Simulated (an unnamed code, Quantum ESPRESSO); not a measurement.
# Screening and band shifts of honeycomb GeS, 2 layers, AA stacking, part 2 of 6

Wanted: polarisability and gap of honeycomb GeS, 2 layers, AA stacking against a perpendicular field.

Quantum ESPRESSO 7.5; plane-wave DFT, RPBE, GBRV ultrasoft pseudopotentials made under PBE; geometry and cross-check by the unnamed code with PAW datasets.

So far: Set-up; Geometry from the unnamed code.

### Step 3. Self-consistent run: no field

The zero-field run is the reference. tefield and dipfield are on already, so that all runs share k-points and boundary.

Level of this step: plane-wave DFT, RPBE, GBRV ultrasoft pseudopotentials made under PBE (Quantum ESPRESSO 7.5). input_dft overrides the functional of the files.

The input, f0.in:

```
&control
  prefix = 'f0'
  outdir = './out'
  pseudo_dir = './pseudo'
  calculation = 'scf'
  tprnfor = .true.
  tefield = .true.
  dipfield = .true.
/
&system
  ibrav = 0
  nat = 4
  ntyp = 2
  ecutwfc = 40
  ecutrho = 200
  input_dft = 'rpbe'
  occupations = 'smearing'
  smearing = 'fd'
  degauss = 0.004
  edir = 3
  emaxpos = 0.97
  eopreg = 0.04
  eamp = 0.0
/
&electrons
  conv_thr = 1e-09
  mixing_beta = 0.4
  electron_maxstep = 120
  mixing_mode = 'plain'
/
ATOMIC_SPECIES
  S   32.0600  s_pbe_v1.4.uspp.F.UPF
  Ge  72.6300  ge_pbe_v1.4.uspp.F.UPF
CELL_PARAMETERS angstrom
  3.48236650277557 -0.00000000000000 -0.00000000000000
  -1.74118325138778 3.01581785669162 -0.00000000000000
  -0.00000000000000 -0.00000000000000 23.02000000000000
ATOMIC_POSITIONS crystal
  S   0.666666666667 0.333333333333 0.373036350769
  Ge  0.333333333333 0.666666666667 0.432072331031
  S   0.666666666667 0.333333333333 0.567877839039
  Ge  0.333333333333 0.666666666667 0.627013479162
K_POINTS automatic
  12 12 1 0 0 0
```

The run is started by

```
OMP_NUM_THREADS=1 mpirun -n 4 pw.x -nk 4 -in f0.in > f0.out
```

Log:

```text
Program PWSCF v.7.5 starts
[citation notice left out]

     Parallel version (MPI & OpenMP), running on       4 processor cores
     Number of MPI processes:                 4
     Threads/MPI process:                     1

     MPI processes distributed on     1 nodes
[...]
Current dimensions of program PWSCF are:
     Max number of different atomic species (ntypx) = 10
     Max number of k-points (npk) =  40000
     Max angular momentum in pseudopotentials (lmaxx) =  4
     Presently no symmetry can be used with electric field

     IMPORTANT: XC functional enforced from input :
     Exchange-correlation= RPBE
                           (   1   4  44   4   0   0   0)
     Any further DFT definition will be discarded
     Please, verify this is what you really want

     K-points division:     npool     =       4
     Subspace diagonalization in iterative solution of the eigenvalue problem:
     a serial algorithm will be used

     G-vector sticks info
     --------------------
     sticks:   dense  smooth     PW     G-vecs:    dense   smooth      PW
     Sum         595     475    163                77937    55729   10715

     Using Slab Decomposition

     bravais-lattice index     =            0
     lattice parameter (alat)  =       6.5807  a.u.
     unit-cell volume          =    1631.4791 (a.u.)^3
     number of atoms/cell      =            4
     number of atomic types    =            2
     number of electrons       =        40.00
     number of Kohn-Sham states=           24
     kinetic-energy cutoff     =      40.0000  Ry
     charge density cutoff     =     200.0000  Ry
     scf convergence threshold =      1.0E-09
     mixing beta               =       0.4000
     number of iterations used =            8  plain     mixing
     Exchange-correlation= RPBE
                           (   1   4  44   4   0   0   0)

     celldm(1)=   6.580719  celldm(2)=   0.000000  celldm(3)=   0.000000
     celldm(4)=   0.000000  celldm(5)=   0.000000  celldm(6)=   0.000000

     crystal axes: (cart. coord. in units of alat)
               a(1) = (   1.000000  -0.000000  -0.000000 )
               a(2) = (  -0.500000   0.866025  -0.000000 )
               a(3) = (  -0.000000  -0.000000   6.610447 )

     reciprocal axes: (cart. coord. in units 2 pi/alat)
               b(1) = (  1.000000  0.577350  0.000000 )
               b(2) = (  0.000000  1.154701  0.000000 )
               b(3) = (  0.000000  0.000000  0.151276 )

     PseudoPot. # 1 for S  read from file:
     ./pseudo/s_pbe_v1.4.uspp.F.UPF
     Pseudo is Ultrasoft + core correction, Zval =  6.0
     Generated by new atomic code, or converted to UPF format
     Using radial grid of  907 points,  6 beta functions with:
                l(1) =   0
                l(2) =   0
                l(3) =   1
                l(4) =   1
                l(5) =   2
                l(6) =   2
     Q(r) pseudized with  8 coefficients,  rinner =    1.300   1.300   1.300
                                                       1.300   1.300

     PseudoPot. # 2 for Ge read from file:
     ./pseudo/ge_pbe_v1.4.uspp.F.UPF
     Pseudo is Ultrasoft + core correction, Zval = 14.0
     Generated by new atomic code, or converted to UPF format
     Using radial grid of  873 points,  6 beta functions with:
                l(1) =   0
                l(2) =   0
                l(3) =   1
                l(4) =   1
                l(5) =   2
                l(6) =   2
     Q(r) pseudized with  8 coefficients,  rinner =    1.400   1.400   1.400
                                                       1.400   1.400

     atomic species   valence    mass     pseudopotential
     S                 6.00    32.06000     S ( 1.00)
     Ge               14.00    72.63000     Ge( 1.00)

     No symmetry found

   Cartesian axes

     site n.     atom                  positions (alat units)
         1        S      tau(   1) = (   0.5000000   0.2886751   2.4659371  )
         2        Ge     tau(   2) = (  -0.0000000   0.5773503   2.8561913  )
         3        S      tau(   3) = (   0.5000000   0.2886751   3.7539265  )
         4        Ge     tau(   4) = (  -0.0000000   0.5773503   4.1448395  )

     number of k points=    74  Fermi-Dirac smearing, width (Ry)=  0.0040
                       cart. coord. in units 2pi/alat
        k(    1) = (   0.0000000   0.0000000   0.0000000), wk =   0.0138889
        k(    2) = (   0.0000000   0.0962250   0.0000000), wk =   0.0277778
        k(    3) = (   0.0000000   0.1924501   0.0000000), wk =   0.0277778
        k(    4) = (   0.0000000   0.2886751   0.0000000), wk =   0.0277778
        k(    5) = (   0.0000000   0.3849002   0.0000000), wk =   0.0277778
        k(    6) = (   0.0000000   0.4811252   0.0000000), wk =   0.0277778
        k(    7) = (   0.0000000  -0.5773503   0.0000000), wk =   0.0138889
        k(    8) = (   0.0833333   0.0481125   0.0000000), wk =   0.0277778
        k(    9) = (   0.0833333   0.1443376   0.0000000), wk =   0.0277778
        k(   10) = (   0.0833333   0.2405626   0.0000000), wk =   0.0277778
[...]
k(   74) = (  -0.5000000  -0.8660254   0.0000000), wk =   0.0138889

     Dense  grid:    77937 G-vectors     FFT dimensions: (  30,  30, 200)

     Smooth grid:    55729 G-vectors     FFT dimensions: (  27,  27, 180)

     Initial potential from superposition of free atoms

     starting charge      39.9982, renormalised to      40.0000

     negative rho (up, down):  2.452E-04 0.000E+00

     Adding external electric field

     Computed dipole along edir(3) :
        Dipole                0.0012 Ry au,          0.0031 Debye
        Dipole field          0.0000 Ry au,

        Potential amp.       -0.0008 Ry
        Total length         41.7614 bohr

     Starting wfcs are   26 randomized atomic wfcs

     Self-consistent Calculation

     iteration #  1     ecut=    40.00 Ry     beta= 0.40
     Davidson diagonalization with overlap
     ethr =  1.00E-02,  avg # of iterations =  2.5

     Threshold (ethr) on eigenvalues was too large:
     Diagonalizing with lowered threshold

     Davidson diagonalization with overlap
     ethr =  5.52E-04,  avg # of iterations =  1.9

     negative rho (up, down):  1.123E-04 0.000E+00

     Adding external electric field

     Computed dipole along edir(3) :
[...]
Dipole                0.0699 Ry au,          0.1777 Debye
[...]
total energy              =    -475.85620481 Ry
     estimated scf accuracy    <       0.01553335 Ry

     iteration #  6     ecut=    40.00 Ry     beta= 0.40
[...]
negative rho (up, down):  4.082E-05 0.000E+00

[...]
Dipole                0.1159 Ry au,          0.2946 Debye
[...]
total energy              =    -475.85544097 Ry
     estimated scf accuracy    <       0.00843017 Ry

     iteration #  7     ecut=    40.00 Ry     beta= 0.40
[...]
negative rho (up, down):  4.485E-05 0.000E+00

[...]
Dipole                0.1372 Ry au,          0.3488 Debye
[...]
total energy              =    -475.85526429 Ry
     estimated scf accuracy    <       0.00255401 Ry

     iteration #  8     ecut=    40.00 Ry     beta= 0.40
[...]
negative rho (up, down):  4.849E-05 0.000E+00

[...]
Dipole                0.1583 Ry au,          0.4024 Debye
[...]
total energy              =    -475.85516534 Ry
     estimated scf accuracy    <       0.00086817 Ry

     iteration #  9     ecut=    40.00 Ry     beta= 0.40
[...]
c_bands:  1 eigenvalues not converged
[...]
negative rho (up, down):  5.078E-05 0.000E+00

[...]
Dipole                0.1656 Ry au,          0.4209 Debye
[...]
total energy              =    -475.85521742 Ry
     estimated scf accuracy    <       0.00007778 Ry

     iteration # 10     ecut=    40.00 Ry     beta= 0.40
[...]
negative rho (up, down):  5.222E-05 0.000E+00

[...]
Dipole                0.1678 Ry au,          0.4264 Debye
[...]
total energy              =    -475.85523020 Ry
     estimated scf accuracy    <       0.00000335 Ry

     iteration # 11     ecut=    40.00 Ry     beta= 0.40
[...]
negative rho (up, down):  5.269E-05 0.000E+00

[...]
Dipole                0.1660 Ry au,          0.4219 Debye
[...]
total energy              =    -475.85523052 Ry
     estimated scf accuracy    <       0.00000330 Ry

     iteration # 12     ecut=    40.00 Ry     beta= 0.40
[...]
negative rho (up, down):  5.311E-05 0.000E+00

[...]
Dipole                0.1658 Ry au,          0.4215 Debye
[...]
total energy              =    -475.85523099 Ry
     estimated scf accuracy    <       0.00000006 Ry

     iteration # 13     ecut=    40.00 Ry     beta= 0.40
[...]
negative rho (up, down):  5.334E-05 0.000E+00

[...]
Dipole                0.1659 Ry au,          0.4217 Debye
[...]
total energy              =    -475.85523101 Ry
     estimated scf accuracy    <       0.00000002 Ry

     iteration # 14     ecut=    40.00 Ry     beta= 0.40
[...]
negative rho (up, down):  5.348E-05 0.000E+00

[...]
Dipole                0.1659 Ry au,          0.4217 Debye
[...]
total energy              =    -475.85523101 Ry
     estimated scf accuracy    <          1.9E-09 Ry

     iteration # 15     ecut=    40.00 Ry     beta= 0.40
[...]
negative rho (up, down):  5.369E-05 0.000E+00

[...]
Dipole                0.1658 Ry au,          0.4214 Debye
[...]
End of self-consistent calculation

          k = 0.0000 0.0000 0.0000 (  7047 PWs)   bands (ev):

   -25.6789 -25.6789 -25.6165 -25.6165 -25.6058 -24.9073 -24.9073 -24.8466
   -24.8466 -24.8368 -15.6663 -14.8471  -8.4848  -7.4186  -2.7724  -2.5624
    -2.5624  -1.7472  -1.7472  -1.1394   1.0221   2.1921   3.1014   3.1015

          k = 0.0000 0.0962 0.0000 (  7041 PWs)   bands (ev):

   -25.6794 -25.6774 -25.6176 -25.6167 -25.6048 -24.9078 -24.9058 -24.8477
   -24.8468 -24.8358 -15.5844 -14.7650  -8.4384  -7.3940  -3.2107  -2.6858
    -2.6063  -2.3360  -1.8710  -1.0446   1.3507   2.4251   2.9673   3.2209

          k = 0.0000 0.1925 0.0000 (  7007 PWs)   bands (ev):

   -25.6808 -25.6731 -25.6205 -25.6172 -25.6022 -24.9092 -24.9015 -24.8506
   -24.8474 -24.8331 -15.3450 -14.5253  -8.3359  -7.3671  -4.2340  -3.4002
    -2.9899  -2.4640  -2.1758  -1.0219   1.3329   2.2699   2.9196   3.4475

          k = 0.0000 0.2887 0.0000 (  6971 PWs)   bands (ev):

   -25.6829 -25.6673 -25.6243 -25.6180 -25.5985 -24.9114 -24.8958 -24.8544
   -24.8481 -24.8295 -14.9717 -14.1513  -8.3276  -7.4898  -5.1333  -4.2542
    -3.3477  -2.5342  -2.3265  -1.2004   0.7931   1.7388   2.9514   3.5616

          k = 0.0000 0.3849 0.0000 (  6954 PWs)   bands (ev):

   -25.6852 -25.6616 -25.6279 -25.6187 -25.5948 -24.9137 -24.8900 -24.8581
   -24.8488 -24.8258 -14.5186 -13.6971  -8.6617  -7.8892  -5.5271  -4.5366
    -3.6589  -2.8459  -2.4171  -1.5835   0.4054   1.4276   2.5800   3.7332

          k = 0.0000 0.4811 0.0000 (  6956 PWs)   bands (ev):

   -25.6870 -25.6573 -25.6306 -25.6192 -25.5921 -24.9155 -24.8858 -24.8607
   -24.8493 -24.8230 -14.1021 -13.2791  -9.1921  -8.4083  -5.4107  -4.3847
    -3.8647  -3.0520  -2.8456  -1.9677   0.3405   1.3312   2.1864   3.3223

[...]
the Fermi energy is    -0.3184 ev

!    total energy              =    -475.85523101 Ry
     estimated scf accuracy    <          5.4E-10 Ry
     smearing contrib. (-TS)   =      -0.00000009 Ry
     internal energy E=F+TS    =    -475.85523093 Ry

     The total energy is F=E-TS. E is the sum of the following terms:
     one-electron contribution =   -1915.47853189 Ry
     hartree contribution      =     977.47937208 Ry
     xc contribution           =    -133.65235292 Ry
     ewald contribution        =     595.79607004 Ry
     electric field correction =       0.00021176 Ry

     convergence has been achieved in  15 iterations

     negative rho (up, down):  5.369E-05 0.000E+00

     Forces acting on atoms (cartesian axes, Ry/au):

     atom    1 type  1   force =    -0.00000007   -0.00000003   -0.00434561
     atom    2 type  2   force =     0.00000016    0.00000013   -0.00401722
     atom    3 type  1   force =    -0.00000009   -0.00000000    0.00223820
     atom    4 type  2   force =    -0.00000001   -0.00000010    0.00612462

     Total force =     0.008806     Total SCF correction =     0.000091

[...]
=------------------------------------------------------------------------------=
   JOB DONE.
=------------------------------------------------------------------------------=
[...]
[key lines of the parts left out:]
Dipole field          0.0013 Ry au,
```

Numbers from this step:

| Quantity | Value |
| --- | --- |
| free energy | -6474.3402 eV |
| Fermi energy | -0.3184 eV |
| dipole along the normal | 0.08773 e·Å |
| valence top, on the run's zero | -1.006 eV |
| conduction bottom, on the run's zero | 0.3405 eV |
| gap by band count | 1.346 eV |

The run needed 15 iterations to bring the estimated error under 1e-09 Ry; the largest force on any atom, held or free, is 0.16 eV/Å.

### Step 4. Electrostatic potential

The vacuum level is read from the electrostatic potential (plot_num = 11), averaged over planes.

The input, f0.pot.in:

```
&inputpp
  prefix = 'f0'
  outdir = './out'
  filplot = 'f0.pot.dat'
  plot_num = 11
/
```

The run is started by

```
OMP_NUM_THREADS=1 mpirun -n 4 pp.x -in f0.pot.in > f0.pot.out
```

Numbers from this step:

- slope of the potential above: 1.14e-4 eV/Å
- upper vacuum line continued to the top atoms, over the valence top: 4.617 eV
- slope of the potential below: -1.86e-5 eV/Å
- lower vacuum line continued to the bottom atoms, over the valence top: 6.130 eV
- vacuum level at the upper face over the valence top of the mesh: 4.618 eV
- vacuum level at the lower face over the valence top of the mesh: 6.130 eV

The vacuum is flat to 0.1 meV/Å, so its level is well defined. Inside the slab the curve depends on the local part of the pseudopotentials; only the vacuum level has a meaning of its own.

(Part 2 of 6 ends here.)

[Logs are printed without paths, hosts, clocks, repeated set-up lines and the standing remarks that a program may print on its own settings, such as how far it seeks lower states.]

[Hosts, paths, dates, database ids (printed as entryN), source tags and the programs' standing remarks are cut or masked in the printed files.]

[Maps of the electrostatic potential energy from the unnamed code leave out the sawtooth potential of an applied field or a dipole correction, so their vacuum need not be flat; planar profiles and work functions include it.]
